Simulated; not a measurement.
## Simulated STM of Pd(100)-p(2x2)-I, hollow site

What would an STM show on Pd(100)-p(2x2)-I, hollow site at several biases?

Calculated with an electronic-structure code; plane-wave DFT, PBE, built-in PAW, in the first sound run; inputs show where later runs differ.

This is a report of a sequence of runs, with most program output left out.

### Step 1. Set-up

The cell holds 17 atoms: 16 Pd and 1 I. Its edges and angles: a = 5.501 Å, b = 5.501 Å, c = 24.898 Å, α = 90.0°, β = 90.0°, γ = 90.0°. Vacuum lies along c.

### Step 2. Relaxation

The structure is relaxed first, because levels and dipoles at a surface follow the positions of the outer atoms.

input.yaml reads:

```yaml
crystal:
  lattice:
    - [5.5012907576, 0.0, 0.0]
    - [0.0, 5.5012907576, 0.0]
    - [0.0, 0.0, 24.8976466009]
  atoms:
    - { symbol: Pd, position: [0.25, 0.25, 0.3413977287] }
    - { symbol: Pd, position: [0.25, 0.75, 0.3413977287] }
    - { symbol: Pd, position: [0.75, 0.25, 0.3413977287] }
    - { symbol: Pd, position: [0.75, 0.75, 0.3413977287] }
    - { symbol: Pd, position: [0.0, 0.0, 0.4195175619] }
    - { symbol: Pd, position: [0.0, 0.5, 0.4195175619] }
    - { symbol: Pd, position: [0.5, 0.0, 0.4195175619] }
    - { symbol: Pd, position: [0.5, 0.5, 0.4195175619] }
    - { symbol: Pd, position: [0.25, 0.25, 0.4976373952] }
    - { symbol: Pd, position: [0.25, 0.75, 0.4976373952] }
    - { symbol: Pd, position: [0.75, 0.25, 0.4976373952] }
    - { symbol: Pd, position: [0.75, 0.75, 0.4976373952] }
    - { symbol: Pd, position: [0.0, 0.0, 0.5757572284] }
    - { symbol: Pd, position: [0.0, 0.5, 0.5757572284] }
    - { symbol: Pd, position: [0.5, 0.0, 0.5757572284] }
    - { symbol: Pd, position: [0.5, 0.5, 0.5757572284] }
    - { symbol: I, position: [0.25, 0.25, 0.6586022713] }
kpoints:
  mp_grid: { grid: [5, 5, 1] }
hamiltonian:
  xc: pbe
scf:
  occupations: { method: fermi_dirac, width: 0.1 }
  convergence: { dr2_threshold: 1.0e-08 }
efield:
  axis: 3
  dipole_correction: true
  ramp_position: 0.97
  ramp_width: 0.06
relax:
  f_tol: 0.015
  max_steps: 90
  constraints: [{ sites: [0, 1, 2, 3, 4, 5, 6, 7] }]
output:
  write_potential: true
  write_density: true
  volumetric_format: npy
```

The run is started by

```
$ dft run input.yaml --threads 4 --pin off --max-ram 12288MiB --backend cpu --events-out ev --progress --plain --runs-dir out
```

Wall time 55 s (4 threads of Intel Xeon 6975P-C (Granite Rapids), shared host); peak memory 2.9 GiB; 3.5 min of CPU time.

Relaxation path:

```tsv
step	energy less that of the first step (eV)	largest force component (eV/Å)
1	0.0000	0.7077
2	-0.2000	0.1971
3	-0.2044	0.1534
4	-0.2066	0.0046
```

The run keeps the 8 symmetry operations that it works with, so distortions that break them were not tested.

The atoms that moved most (Å):

```tsv
atom	dx	dy	dz	length
Pd13	-0.024	-0.024	0.146	0.150
Pd14	-0.024	0.024	0.146	0.150
Pd15	0.024	-0.024	0.146	0.150
Pd16	0.024	0.024	0.146	0.150
Pd12	0.000	0.000	0.113	0.113
I17	0.000	0.000	-0.084	0.084
Pd11	0.000	0.000	0.056	0.056
Pd10	0.000	0.000	0.056	0.056
```

Numbers from this step:

```yaml
energy_at_zero_smearing: -119074.7104 eV
work_function_upper_face: 4.488 eV
work_function_lower_face: 5.112 eV
dipole_along_the_normal: 0.1044 e·Å
step_between_the_vacuum_levels: -0.6244 eV
```

The relaxation took 4 steps and lowered the energy by 0.21 eV; the largest force on the free atoms ends at 0.0046 eV/Å.

The work function of the upper face is 4.49 eV.

### Step 3. Images and spectra

This step: plane-wave DFT, PBE, built-in PAW; Tersoff-Hamann images.

In the Tersoff-Hamann model the current follows the density of the states between the Fermi level and the bias, at the tip's place. That density is a faint tail, so the mesh is dense, empty bands are added and converged tightly, and narrow windows give the spectrum.

input.yaml reads:

```yaml
crystal:
  lattice:
    - [5.5012907576, 0.0, 0.0]
    - [0.0, 5.5012907576, 0.0]
    - [0.0, 0.0, 24.8976466009]
  atoms:
    - { symbol: Pd, position: [0.25, 0.25, 0.3413977287] }
    - { symbol: Pd, position: [0.25, 0.75, 0.3413977287] }
    - { symbol: Pd, position: [0.75, 0.25, 0.3413977287] }
    - { symbol: Pd, position: [0.75, 0.75, 0.3413977287] }
    - { symbol: Pd, position: [0.0, 0.0, 0.4195175619] }
    - { symbol: Pd, position: [0.0, 0.5, 0.4195175619] }
    - { symbol: Pd, position: [0.5, 0.0, 0.4195175619] }
    - { symbol: Pd, position: [0.5, 0.5, 0.4195175619] }
    - { symbol: Pd, position: [0.25, 0.25, 0.4992640211] }
    - { symbol: Pd, position: [0.25, 0.75, 0.4998854723] }
    - { symbol: Pd, position: [0.75, 0.25, 0.4998854723] }
    - { symbol: Pd, position: [0.75, 0.75, 0.502158059] }
    - { symbol: Pd, position: [-0.0044247301, -0.0044247301, 0.5816291271] }
    - { symbol: Pd, position: [-0.0044247301, 0.5044247301, 0.5816291271] }
    - { symbol: Pd, position: [0.5044247301, -0.0044247301, 0.5816291271] }
    - { symbol: Pd, position: [0.5044247301, 0.5044247301, 0.5816291271] }
    - { symbol: I, position: [0.25, 0.25, 0.655219188] }
kpoints:
  mp_grid: { grid: [12, 12, 1] }
hamiltonian:
  xc: pbe
scf:
  occupations: { method: fermi_dirac, width: 0.05 }
  convergence: { dr2_threshold: 1.0e-09 }
  n_extra_bands: 33
efield:
  axis: 3
  dipole_correction: true
  ramp_position: 0.97
  ramp_width: 0.06
output:
  band_densities:
    - { e_range: [-0.3, 0] }
    - { e_range: [-1.0, 0] }
    - { e_range: [-2.0, 0] }
    - { e_range: [0, 0.3] }
    - { e_range: [0, 1.0] }
    - { e_range: [0, 2.0] }
    - { e_range: [-2.0, -1.8] }
    - { e_range: [-1.8, -1.6] }
    - { e_range: [-1.6, -1.4] }
    - { e_range: [-1.4, -1.2] }
    - { e_range: [-1.2, -1.0] }
    - { e_range: [-1.0, -0.8] }
    - { e_range: [-0.8, -0.6] }
    - { e_range: [-0.6, -0.4] }
    - { e_range: [-0.4, -0.2] }
    - { e_range: [-0.2, 0.0] }
    - { e_range: [0.0, 0.2] }
    - { e_range: [0.2, 0.4] }
    - { e_range: [0.4, 0.6] }
    - { e_range: [0.6, 0.8] }
    - { e_range: [0.8, 1.0] }
    - { e_range: [1.0, 1.2] }
    - { e_range: [1.2, 1.4] }
    - { e_range: [1.4, 1.6] }
    - { e_range: [1.6, 1.8] }
    - { e_range: [1.8, 2.0] }
  band_residual_tolerance: 0.0001
  dos: { projected: true, e_range: [-5, 4] }
  write_potential: true
  write_density: true
  volumetric_format: npy
```

The job ended after 1.7 min (4 threads; peak memory 5.4 GiB).

Numbers from this step:

```yaml
energy_at_zero_smearing: -119074.6354 eV
work_function_upper_face: 4.457 eV
work_function_lower_face: 5.115 eV
dipole_along_the_normal: 0.1101 e·Å
decay_constant_at_minus_0p3_v: 1.224 Å⁻¹
decay_constant_at_minus_1_v: 1.259 Å⁻¹
decay_constant_at_minus_2_v: 1.293 Å⁻¹
decay_constant_at_plus_0p3_v: 1.177 Å⁻¹
decay_constant_at_plus_1_v: 1.114 Å⁻¹
decay_constant_at_plus_2_v: 1.043 Å⁻¹
step_between_the_vacuum_levels: -0.6582 eV
```

Tip height over the top atom over a1 and a2. Constant current at the density 9.335e-07 e/Å^3, sample bias +1 V.

Ten even steps from '_' (4.34 Å) to '@' (5.34 Å):
```
++****##########****++====--::::::--====
==++**************++====--::......::--==
====++++++**++++++====--::....__....::--
--====++++++++++====--::....______....::
----====++++++====----::..__________..::
--====++++++++++====--::....______....::
====++++++**++++++====--::....__....::--
==++**************++====--::......::--==
++****##########****++====--::::::--====
**######%%%%%%######**++====------====++
####%%%%%%%%%%%%%%####**++====--====++**
##%%%%@@@@@@@@@@%%%%##****++======++****
##%%@@@@@@@@@@@@@@%%####**++++==++++**##
%%%%@@@@@@@@@@@@@@%%%%##**++++++++++**##
%%%%@@@@@@@@@@@@@@%%%%##****++++++****##
%%%%@@@@@@@@@@@@@@%%%%##**++++++++++**##
##%%@@@@@@@@@@@@@@%%####**++++==++++**##
##%%%%@@@@@@@@@@%%%%##****++======++****
####%%%%%%%%%%%%%%####**++====--====++**
**######%%%%%%######**++====------====++
```
Columns: a1 from 0 to 0.95; rows upwards: a2 from 0 to 0.95.

Tip height over the top atom over a1 and a2. Constant current at the density 2.611e-06 e/Å^3, sample bias +2 V.

Values in Å, 12 rows by 16 columns, each cell a mean:
```
4.89 4.97 5.02 5.06 5.07 5.05 5.01 4.96 4.87 4.77 4.68 4.61 4.59 4.62 4.70 4.79
4.78 4.85 4.90 4.94 4.95 4.93 4.90 4.84 4.75 4.66 4.57 4.50 4.48 4.51 4.59 4.67
4.70 4.78 4.83 4.87 4.88 4.86 4.83 4.77 4.68 4.59 4.51 4.44 4.42 4.45 4.52 4.61
4.74 4.81 4.87 4.90 4.91 4.90 4.86 4.80 4.71 4.62 4.54 4.47 4.45 4.48 4.55 4.64
4.85 4.92 4.98 5.01 5.02 5.00 4.97 4.91 4.82 4.73 4.64 4.57 4.54 4.58 4.65 4.74
4.97 5.04 5.10 5.13 5.14 5.13 5.09 5.03 4.94 4.85 4.76 4.69 4.66 4.70 4.77 4.87
5.08 5.16 5.21 5.24 5.25 5.24 5.20 5.15 5.06 4.97 4.87 4.80 4.77 4.81 4.89 4.98
5.15 5.22 5.27 5.31 5.32 5.30 5.27 5.21 5.12 5.03 4.94 4.87 4.84 4.88 4.96 5.05
5.18 5.25 5.30 5.33 5.35 5.33 5.30 5.24 5.15 5.06 4.97 4.90 4.87 4.91 4.99 5.08
5.17 5.24 5.29 5.32 5.33 5.32 5.28 5.23 5.14 5.05 4.96 4.89 4.86 4.90 4.97 5.07
5.11 5.18 5.24 5.27 5.28 5.27 5.23 5.17 5.09 5.00 4.90 4.83 4.80 4.84 4.92 5.01
5.03 5.10 5.15 5.18 5.19 5.18 5.14 5.09 5.00 4.91 4.81 4.74 4.71 4.75 4.83 4.92
```
Columns: a1 from 0 to 0.95; rows upwards: a2 from 0 to 0.95.

Tip height over the top atom over a1 and a2. Constant current at the density 1.880e-05 e/Å^3, sample bias -0.3 V.

Values in Å, 12 rows by 16 columns, each cell a mean:
```
2.78 2.90 2.98 3.03 3.05 3.02 2.97 2.88 2.73 2.56 2.36 2.17 2.09 2.20 2.39 2.59
2.52 2.65 2.74 2.79 2.81 2.79 2.73 2.63 2.47 2.29 2.11 1.96 1.90 1.98 2.14 2.33
2.32 2.45 2.54 2.60 2.62 2.59 2.53 2.43 2.27 2.10 1.95 1.84 1.81 1.86 1.97 2.13
2.42 2.55 2.65 2.70 2.72 2.69 2.63 2.54 2.37 2.20 2.03 1.90 1.85 1.92 2.06 2.23
2.69 2.81 2.89 2.94 2.96 2.94 2.88 2.79 2.64 2.46 2.26 2.09 2.01 2.11 2.30 2.49
2.92 3.03 3.11 3.15 3.17 3.15 3.10 3.01 2.87 2.70 2.51 2.31 2.23 2.34 2.54 2.74
3.09 3.20 3.27 3.31 3.33 3.31 3.26 3.18 3.05 2.90 2.71 2.52 2.43 2.55 2.75 2.93
3.19 3.29 3.35 3.39 3.41 3.39 3.34 3.27 3.15 3.00 2.82 2.64 2.55 2.67 2.85 3.03
3.23 3.32 3.39 3.43 3.44 3.42 3.38 3.31 3.19 3.04 2.87 2.69 2.60 2.72 2.90 3.07
3.21 3.31 3.37 3.41 3.43 3.41 3.36 3.29 3.17 3.02 2.85 2.66 2.58 2.69 2.88 3.05
3.14 3.24 3.31 3.35 3.36 3.34 3.30 3.22 3.09 2.94 2.76 2.57 2.48 2.60 2.79 2.97
3.01 3.11 3.19 3.23 3.25 3.23 3.18 3.10 2.96 2.80 2.61 2.42 2.33 2.45 2.64 2.83
```
Columns: a1 from 0 to 0.95; rows upwards: a2 from 0 to 0.95.

Tip height over the top atom over a1 and a2. Constant current at the density 4.340e-05 e/Å^3, sample bias -1 V.

Values in Å, 12 rows by 16 columns, each cell a mean:
```
2.78 2.89 2.97 3.02 3.03 3.01 2.96 2.87 2.73 2.58 2.42 2.28 2.23 2.30 2.45 2.61
2.55 2.66 2.74 2.78 2.80 2.78 2.72 2.64 2.51 2.37 2.24 2.14 2.10 2.15 2.26 2.39
2.39 2.49 2.56 2.61 2.62 2.60 2.55 2.47 2.35 2.24 2.14 2.06 2.03 2.07 2.15 2.26
2.47 2.57 2.65 2.70 2.71 2.69 2.64 2.56 2.43 2.30 2.19 2.10 2.07 2.11 2.20 2.32
2.69 2.80 2.88 2.93 2.95 2.92 2.87 2.79 2.65 2.50 2.35 2.22 2.18 2.24 2.37 2.53
2.91 3.02 3.09 3.14 3.16 3.14 3.08 3.00 2.86 2.71 2.54 2.38 2.32 2.41 2.57 2.74
3.08 3.19 3.26 3.31 3.32 3.30 3.25 3.18 3.04 2.89 2.71 2.55 2.48 2.57 2.74 2.92
3.18 3.28 3.35 3.40 3.41 3.39 3.34 3.27 3.14 2.99 2.81 2.64 2.57 2.67 2.84 3.01
3.22 3.32 3.39 3.44 3.45 3.43 3.38 3.31 3.18 3.03 2.86 2.68 2.61 2.71 2.89 3.06
3.20 3.30 3.38 3.42 3.43 3.41 3.37 3.29 3.16 3.01 2.84 2.66 2.59 2.69 2.87 3.04
3.12 3.23 3.30 3.35 3.36 3.34 3.29 3.22 3.08 2.93 2.75 2.59 2.51 2.61 2.79 2.96
2.99 3.10 3.18 3.23 3.24 3.22 3.17 3.09 2.95 2.80 2.62 2.46 2.40 2.49 2.65 2.82
```
Columns: a1 from 0 to 0.95; rows upwards: a2 from 0 to 0.95.

Density over a1 and a2. Constant height 5 Å over the top atom, sample bias +2 V.

Ten even steps from '_' (0.93 × 1e-6 e/Å³) to '@' (5.72 × 1e-6 e/Å³):
```
::----==========----::::....______....::
..::--------------::......__________....
....::::::::::::::......______________..
......::::::::::......__________________
......::::::::::......__________________
......::::::::::......__________________
....::::::::::::::......______________..
..::--------------::......__________....
::----==========----::::....______....::
--====++++++++++====--::..............::
==++++****##****++++==--::..........::--
==++**##%%%%%%##**++==----::......::----
++**##%%%%@@%%%%##**++==--::::::::::--==
++**%%%%@@@@@@%%%%**++==--::::::::::--==
++##%%@@@@@@@@@@%%##++==--::::::::::--==
++**%%%%@@@@@@%%%%**++==--::::::::::--==
++**##%%%%@@%%%%##**++==--::::::::::--==
==++**##%%%%%%##**++==----::......::----
==++++****##****++++==--::..........::--
--====++++++++++====--::..............::
```
Columns: a1 from 0 to 0.95; rows upwards: a2 from 0 to 0.95.

The local density of states 4 A over the top atom by energy, zero at the Fermi level; values in e/(Å³ eV):

```tsv
energy (eV)	mean over the cell	over I (atom 17)	over Pd (atom 13)
-1.90	1.3e-6	4.3e-6	1.2e-6
-1.70	1.9e-6	5.6e-6	1.7e-6
-1.50	2.5e-6	8.2e-6	2.2e-6
-1.30	1.7e-6	6.1e-6	1.4e-6
-1.10	1.9e-6	6.3e-6	1.6e-6
-0.90	1.8e-6	5.8e-6	1.6e-6
-0.70	3.4e-6	1.1e-5	3.0e-6
-0.50	2.7e-6	5.5e-6	2.6e-6
-0.30	3.6e-6	9.6e-6	3.4e-6
-0.10	6.0e-6	1.6e-5	5.7e-6
0.10	8.5e-6	2.1e-5	8.4e-6
0.30	9.6e-6	3.1e-5	8.6e-6
0.50	2.7e-6	7.2e-6	2.6e-6
0.70	9.5e-6	2.6e-5	8.7e-6
0.90	1.3e-5	4.0e-5	1.2e-5
1.10	9.4e-6	2.5e-5	8.8e-6
1.30	4.0e-6	1.2e-5	3.6e-6
1.50	6.3e-6	1.6e-5	5.9e-6
1.70	2.0e-5	5.9e-5	1.8e-5
1.90	2.2e-5	4.9e-5	2.1e-5
```

States from -1 to 0 eV. Planar mean of the window's density against height over the top atom:

```tsv
height over the top atom (Å)	planar mean of the window's density (e/Å³)
1.50	0.00178
1.75	9.8e-4
2.00	5.3e-4
2.25	2.8e-4
2.50	1.5e-4
2.75	8.1e-5
3.00	4.3e-5
3.25	2.3e-5
3.50	1.2e-5
3.75	6.5e-6
4.00	3.5e-6
4.25	1.9e-6
4.50	9.9e-7
4.75	5.3e-7
5.00	2.8e-7
5.25	1.5e-7
5.50	8.2e-8
5.75	4.5e-8
6.00	2.4e-8
6.25	1.3e-8
6.50	7.1e-9
6.75	3.9e-9
7.00	2.1e-9
```

Projected DOS per atom over height of the atomic layer and energy from the Fermi level. Layers: Pd4 Pd4 Pd4 Pd4 I from below.

Ten even steps from '_' (0.01 states/eV) to '@' (2.87 states/eV), each cell a mean:
```
__________
__________
__________
__________
__________
__________
__________
__________
__________
++**++==::
%%%%##++..
@@****%%..
%%++**%%..
@@++**@@..
%%====%%..
%%@@@@%%..
++++**++..
++++****==
++******..
==##**==..
--@@##::==
__::--::@@
```
Columns: height of the atomic layer (Å) from 8.5 to 16.3; rows upwards: energy from the Fermi level (eV) from -4.97 to 3.92.

Band density in the ca plane at fractional y = 0.250, with atoms of Pd and I within 0.2 Å of it.

Values in Å⁻³, 8 rows by 16 columns, each cell a mean:
```
0.03 0.05 0.00 0.00 0.03 0.06 0.01 0.00 0.00 0.00 0.00 0.00 0.00 0.00 0.00 0.00
0.15 0.31 0.02 0.00 0.20 0.36 0.02 0.00 0.00 0.00 0.00 0.00 0.00 0.00 0.00 0.00
0.13 0.24 0.01 0.00 0.16 0.27 0.02 0.00 0.00 0.00 0.00 0.00 0.00 0.00 0.00 0.00
0.02 0.02 0.00 0.00 0.01 0.02 0.00 0.00 0.00 0.00 0.00 0.00 0.00 0.00 0.00 0.00
0.04 0.05 0.00 0.00 0.04 0.06 0.01 0.00 0.01 0.02 0.00 0.00 0.00 0.00 0.00 0.00
0.18 0.36 0.02 0.00 0.20 0.36 0.02 0.00 0.01 0.01 0.01 0.00 0.00 0.00 0.00 0.00
0.14 0.26 0.02 0.00 0.16 0.28 0.01 0.00 0.01 0.01 0.01 0.00 0.00 0.00 0.00 0.00
0.02 0.02 0.00 0.00 0.01 0.02 0.00 0.00 0.01 0.01 0.00 0.00 0.00 0.00 0.00 0.00
```
Columns run along c (16.0 Å, from fractional 0.30 to 0.94 of the cell), rows up along a (5.5 Å). Atoms in or near the plane, at fractional coordinates: Pd at (0.34, 0.25), Pd at (0.34, 0.75), Pd at (0.50, 0.25), Pd at (0.50, 0.75), I at (0.66, 0.25).

Band density in the ca plane at fractional y = 0.250, with atoms of Pd and I within 0.2 Å of it.

Ten steps, logarithmic in the rise over the least value, from '0' (0.0 Å⁻³) to '9' (1.6 Å⁻³), each cell a mean:
```
23332101111123321011110000000000000000000000
35666410111256663111110000000000000000000000
57898631001478986210100000000000000000000000
58999741001489996310000000000000000000000000
57898631001478885210100000000000000000000000
35666410111246663111110000000000000000000000
23332101111123321011110000000000000000000000
22221101111011211011100111110000000000000000
34554211111134542101001122211000000000000000
46887520001367875200001222221000000000000000
58999741001489986310001122121000000000000000
58999741001479986310001122121000000000000000
46787520001367874200001222221000000000000000
34454211111134542101001122211000000000000000
22221101111011211011100111110000000000000000
```
Columns run along c (16.0 Å, from fractional 0.30 to 0.94 of the cell), rows up along a (5.5 Å). Atoms in or near the plane, at fractional coordinates: Pd at (0.34, 0.25), Pd at (0.34, 0.75), Pd at (0.50, 0.25), Pd at (0.50, 0.75), I at (0.66, 0.25).

Band density in the ca plane at fractional y = 0.250, with atoms of Pd and I within 0.2 Å of it.

Ten steps, logarithmic in the rise over the least value, from '0' (0.0 Å⁻³) to '9' (3.0 Å⁻³), each cell a mean:
```
23433211211123321112211000000000000000000000
35666421111246653111111000000000000000000000
47899631011478885211110000000000000000000000
58999741002489996310110000000000000000000000
47898631011478885211110000000000000000000000
35666421111246653111111000000000000000000000
23333111211123321112211000000000000000000000
22322111221112221111211111110000000000000000
34554311111234542111111222211000000000000000
46888531111367874211111222221000000000000000
58999741002489986310011122221000000000000000
58999741002479986310011122221000000000000000
46787531111367774211111222221000000000000000
34554311111234542111111222211000000000000000
22322111221112221111211111110000000000000000
```
Columns run along c (16.0 Å, from fractional 0.30 to 0.94 of the cell), rows up along a (5.5 Å). Atoms in or near the plane, at fractional coordinates: Pd at (0.34, 0.25), Pd at (0.34, 0.75), Pd at (0.50, 0.25), Pd at (0.50, 0.75), I at (0.66, 0.25).

By hand: a state at energy E under a flat barrier decays with κ = 0.512 √(barrier in eV) Å⁻¹. For the window at +0.3 V the mean barrier is 4.46 − (+0.15) = 4.31 eV, so κ = 1.06 Å⁻¹ for states at the zone centre; the fit gives 1.18 Å⁻¹. It is larger, as for states with momentum along the surface, which decay faster.

Over the biases and setpoints the corrugation runs from 0.78 to 2.0 Å.

(Continued in part 2 of 2.)

[Logs are printed without paths, hosts, clocks, repeated set-up lines and the standing remarks that a program may print on its own settings, such as how far it seeks lower states.]

[Hosts, paths, dates, database ids (printed as entryN), source tags and the programs' standing remarks are cut or masked in the printed files.]
